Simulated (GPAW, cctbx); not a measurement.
## Bonding in anatase TiO2 as X-rays see it

Aim: compute the bonding part of the density of anatase TiO2, find which reflections carry it, and see how it biases an ordinary refinement.

The start was typed in with rough parameters and relaxed. All numbers below are calculated.

### 1. Find the equilibrium geometry

The density hangs on the geometry, so cell and atoms are relaxed first, with the symmetry held. The cutoff is set higher than for the density because stress converges slowly with plane waves.

Settings: GPAW 26.7.0, PBE, 900 eV, 5×5×5 k-points, Fermi–Dirac width 0.05 eV, BFGS to 0.03 eV/Å.

```text
cell
1.0
     0.000000000   -3.800000000    0.000000000
     3.800000000    0.000000000    0.000000000
    -1.900000000    1.900000000    4.850000000
Ti O
2 4
Direct
0.000000000 0.000000000 0.000000000
0.750000000 0.250000000 0.500000000
0.208000000 0.208000000 0.416000000
0.958000000 0.458000000 0.916000000
0.542000000 0.042000000 0.084000000
0.792000000 0.792000000 0.584000000
```

```console
$ OMP_NUM_THREADS=1 mpirun -n 4 gpaw python run.py > gpaw.log
```

```text
BFGS:    0      -52.467784        0.189523
BFGS:    1      -52.469897        0.148090
BFGS:    2      -52.473535        0.054719
BFGS:    3      -52.473669        0.049748
BFGS:    4      -52.474193        0.010842
cell  3.8090 3.8090 5.5488  110.07 110.07 90.00
volume 70.386 A^3, largest force 0.004 eV/A, largest stress 0.15 GPa
```

After 4 steps the volume has changed by +0.5 % and the energy by -0.006 eV; the largest stress left is 0.15 GPa. It took 1.7 min on 4 cores of Arm Neoverse V1 (shared host), peak memory 1.3 GiB.

Relaxed structure: I4_1/amd (no. 141, origin choice 1), a = 3.8090 Å, b = 3.8090 Å, c = 9.7026 Å, α = 90.00°, β = 90.00°, γ = 90.00°.

```
atom  mult.  x  y       z
 Ti1      4  0  0       0
  O1      8  0  0  0.2066
```

### 2. The all-electron density

X-rays see the whole electron density, so the PAW density is rebuilt with its core regions. Subtracting spherical free atoms from the same code cancels the cores and leaves the deformation density Δρ, the part due to bonding.

Settings: PBE, 550 eV, 5×5×5 k-points, Fermi–Dirac width 0.05 eV; primitive cell of 6 atoms.

```console
$ OMP_NUM_THREADS=1 mpirun -n 4 gpaw python run.py > gpaw.log
```

```text
|iter:   1|       0s |  -60.802907 | -0.23 |       |
|iter:   2|       1s |  -57.760815 | -1.41 | -0.78 |
|iter:   3|       2s |  -52.179092 | +0.16 | -0.84 |
...
|iter:   8|       6s |  -51.603356c| -5.12 | -3.21 |
|iter:   9|       7s |  -51.603360c| -6.21 | -3.96 |
|iter:  10|       8s |  -51.603360c| -7.51c| -4.63c|
```

```text
gpts.py:43: UserWarning: Initial realspace grid (21,21,32) inconsistent with symmetries.
gpts.py:43: UserWarning: Initial realspace grid (21,21,32) inconsistent with symmetries.
gpts.py:43: UserWarning: Initial realspace grid (21,21,32) inconsistent with symmetries.
gpts.py:43: UserWarning: Initial realspace grid (21,21,32) inconsistent with symmetries.
gpts.py:70: UserWarning: Using symmetrized grid: (32,32,32).
gpts.py:70: UserWarning: Using symmetrized grid: (32,32,32).
gpts.py:70: UserWarning: Using symmetrized grid: (32,32,32).
gpts.py:70: UserWarning: Using symmetrized grid: (32,32,32).
grid (64, 64, 64)  electrons 76.000  moved by bonding 1.856 e
deformation density beyond 0.5 A of the nuclei: max 0.268, min -0.261 e/A^3
atom        x       y       z   Voronoi charge  moment
Ti1    0.0000  0.0000  0.0000      0.495       0.00
Ti2    0.7500  0.2500  0.5000      0.495       0.00
O 3    0.2066  0.2066  0.4131     -0.247       0.00
O 4    0.9566  0.4566  0.9131     -0.247       0.00
O 5    0.5434  0.0434  0.0869     -0.247       0.00
O 6    0.7934  0.7934  0.5869     -0.247       0.00
mean inner potential of superposed free atoms 17.002 V
total magnetic moment 0.000 muB
```

Deformation density in a plane through the shortest contact of the Ti atom at the origin, in 0.01 e/Å³ (clipped at ±99); x from -1.6 to 3.6 Å, y from 2.4 down to -2.4 Å:

```text
 -3  -2   3  11  15  17   9   2  -2  -2  -2  -2  -2  -1   4   7
 -2  -1   4   9   .   .   9   2  -2  -2  -2  -2  -2  -1   3   5
 -2  -1   4  12   .   .  11   2  -2  -2  -2  -2  -2  -2   1   3
 -3  -3   0   9  19  18   8  -1  -2  -2  -1  -2  -2  -3  -3  -3
 -2  -3  -5  -5   1   1  -5  -4   0   4   3   4   3  -2  -7  -9
  2   0  -6 -14 -15   . -12  -3  11  17   .  10  14   5  -7 -10
  7   6  -1   5   .   .   1   3  19  21   .   .  20   9  -5  -6
  6   5  -2 -11  -7   . -16  -4  10  16   .   9  11   4  -5  -5
  1   0  -3  -6  -4  -3  -8  -5   0   4   4   4   3  -2  -5  -5
 -2  -2  -2   1   5   5   0  -3  -3  -2  -1  -1  -2  -3  -4  -4
 -2  -2  -1   3   6   6   2  -2  -3  -3  -2  -3  -3  -3  -3  -3
 -2  -2  -1   2   4   4   2  -2  -2  -3  -3  -3  -3  -3  -3  -3
 -2  -2  -2   0   2   2  -1  -2  -3  -3  -3  -3  -3  -3  -3  -3
```

Atoms in or within 0.15 Å of the plane: Ti (0.0, 0.0), O (1.9, 0.0), O (-0.1, 1.9) Å. Dots mark points within about 0.45 Å of a nucleus; large values next to them are atomic features.

O gains most (-0.25 e) and Ti loses most (+0.49 e), as electronegativity suggests. Such charges fall far short of formal ones, since overlapping free atoms already put density on their neighbours. Along the shortest contact from the Ti atom at the map's origin, Ti–O at 1.95 Å, Δρ is +0.12 e/Å³ at the midpoint and highest, +0.27, 1.37 Å from Ti (points within 0.5 Å of a nucleus left out): the build-up leans to one atom, as in a polar bond or on the flank of an anion. At the midpoints of other shortest contacts it is -0.01 (O–O, 2.48 Å) and -0.01 (Ti–Ti, 3.08 Å) e/Å³. Point values carry grid noise of about 0.01 e/Å³. The run needed 10 iterations, 19 s.

### 3. From the density to structure factors

The Fourier components of Δρ, added to those of the free atoms, give the static X-ray structure factors; the Mott–Bethe relation turns them into the Fourier components V of the potential that fast electrons feel.

```text
static structure factors of the conventional cell: F in electrons, V (Mott-Bethe) in volts
   h  k  l      d  |F| table  |F| free   |F| DFT   change   |V| free  |V| DFT  change %
   1  0  1  3.5456    60.832    60.745    61.006    0.261     5.598    5.491     -1.9
   1  0  3  2.4654    22.112    22.109    20.382   -1.727     1.399    1.741     24.4
   0  0  4  2.4257    83.799    83.450    84.060    0.611     6.526    6.409     -1.8
   1  1  2  2.3548    25.659    25.682    23.294   -2.388     1.375    1.806     31.4
   2  0  0  1.9045    93.799    93.485    94.728    1.242     6.911    6.764     -2.1
   2  0  2  1.7728     0.000     0.000     0.211    0.211     0.000    0.022        -
   1  0  5  1.7291    61.590    61.448    61.975    0.527     4.388    4.336     -1.2
   2  1  1  1.6778    43.751    43.684    43.535   -0.148     2.817    2.831      0.5
   2  1  3  1.5072    19.787    19.794    19.270   -0.523     0.694    0.733      5.6
   2  0  4  1.4980    62.903    62.878    62.693   -0.185     3.992    4.005      0.3
   1  1  6  1.3864    48.615    48.640    48.509   -0.130     2.729    2.738      0.3
   2  2  0  1.3467    72.019    72.087    72.046   -0.041     4.719    4.721      0.1
   1  0  7  1.3025    14.852    14.856    14.948    0.092     0.259    0.254     -2.0
   2  1  5  1.2802    48.353    48.431    48.127   -0.303     3.100    3.116      0.5
```

The largest X-ray change among the ordinary reflections is -2.39 e on 112, 9.3 % of |F|. For electrons V goes as (Z − F)/g², so a change of F counts against Z − F, which is small at low angle and wherever the atoms' terms cancel: |V| of 112 moves by +31.4 % (1.38 to 1.81 V) against -9.3 % in |F|. 202 vanishes for spherical atoms and reaches 0.21 e through aspherical density alone. The tabulated Hartree–Fock atoms differ from the free DFT atoms by up to 0.35 e, so the choice of reference atom matters too.

### 4. Which functional?

The same geometry is run with other functionals, to see whether the bonding signal is larger than the spread between approximations. Free atoms are LDA for LDA and PBE otherwise; meta-GGAs and hybrids keep PBE cores. Any other changed setting is in the row's label.

| run | ΔF 112 (e) | ΔF 103 (e) | ΔF 200 (e) | q(O) (e) | moved (e) | time |
| --- | --- | --- | --- | --- | --- | --- |
| PBE | -2.388 | -1.727 | +1.242 | -0.247 | 1.856 | 19 s |
| LDA | -2.272 | -1.647 | +1.129 | -0.239 | 1.752 | 18 s |
| RPBE | -2.439 | -1.764 | +1.308 | -0.252 | 1.909 | 19 s |
| r2SCAN | -2.610 | -1.897 | +1.290 | -0.282 | 1.997 | 40 s |
| PBE 300 eV | -1.851 | -1.422 | +0.553 | -0.215 | 2.172 | 12 s |
| PBE 750 eV | -2.396 | -1.733 | +1.255 | -0.245 | 1.841 | 31 s |
| PBE 3×3×3 | -2.383 | -1.724 | +1.243 | -0.247 | 1.854 | 11 s |
| PBE 150 eV (unsound) | +0.969 | +0.166 | -4.095 | -0.159 | 4.640 | 6.2 s |

At the base's settings ΔF(112) spans -2.610 to -2.272 e, a spread of 14 % of the PBE value; over the three listed reflections the spread is at most 14 %, so sign and size hold across the functionals. The run marked unsound (cutoff far too low) misses ΔF(112) by 3.357 e. Times are from shared hosts.

### 5. What a spherical-atom refinement makes of it

Routine crystallography fits spherical atoms. To see the bias, intensities are simulated from tabulated atoms plus the DFT change ΔF, so that bonding alone can misfit (4328 reflections of the full sphere, merged to the counts below, to 0.4 Å, 0.5 % proportional noise plus counting noise, assumed isotropic U as listed, Δρ smeared by the mean U) and refined with cctbx over different ranges.

| range | data | R1 | GooF | U Ti1 (true 0.009) | U O1 (true 0.0119) | largest shift (Å) | Δρ max, min (e/Å³) |
| --- | --- | --- | --- | --- | --- | --- | --- |
| all data | 338 | 0.0064 | 2.54 | 0.0090 | 0.0118 | 0.0001 | 0.31, -0.20 |
| low resolution, d > 0.84 | 44 | 0.0101 | 6.70 | 0.0087 | 0.0113 | 0.0008 | 0.21, -0.11 |
| high order, d < 0.75 | 280 | 0.0050 | 0.93 | 0.0090 | 0.0119 | 0.0003 | 0.10, -0.07 |
| occupancies free, d > 0.7 | 70 | 0.0072 | 3.62 | 0.0087 | 0.0135 | 0.0001 | 0.13, -0.12 |

With all data GooF is 2.54, so the misfit of spherical atoms stands above the noise; the top residual peak lies 0.26 Å from O and 1.91 Å from Ti, on the atom. No U is off by more than 3 s.u. at low resolution. With Ti1 held at 1 and the scale free, the other occupancies refine to O1 1.048(0.006), on sites that are all full: they absorb part of the misfit, and only ratios to the fixed site mean anything. Reflections that vanish for spherical atoms get no phase and drop out of the difference map, which therefore understates the bond peaks.

### 6. Answer

Bonding moves 1.86 e in the primitive cell of anatase TiO2 and changes the ordinary structure factors of the conventional cell in the table above by at most 2.39 e (112, 9.3 %); it gives 202, zero for spherical atoms, 0.21 e. The shortest bond, Ti–O, has Δρ = +0.12 e/Å³ at its midpoint, on a slope that rises towards one atom. At the base's settings ΔF(112) spans -2.610 to -2.272 e, a spread of 14 % of the PBE value; over the three listed reflections the spread is at most 14 %, so sign and size hold across the functionals. With all data GooF is 2.54, so the misfit of spherical atoms stands above the noise. Limits: static density, frozen cores, no spin–orbit coupling; no Hubbard U on Ti.

[Outputs are excerpts: Python notices, other lines and further rows are left out; steps that failed or that the build refused (PBEsol, TPSS) are not shown.]

[Logs are printed without paths, hosts, clocks, repeated set-up lines and the standing remarks that a program may print on its own settings, such as how far it seeks lower states.]
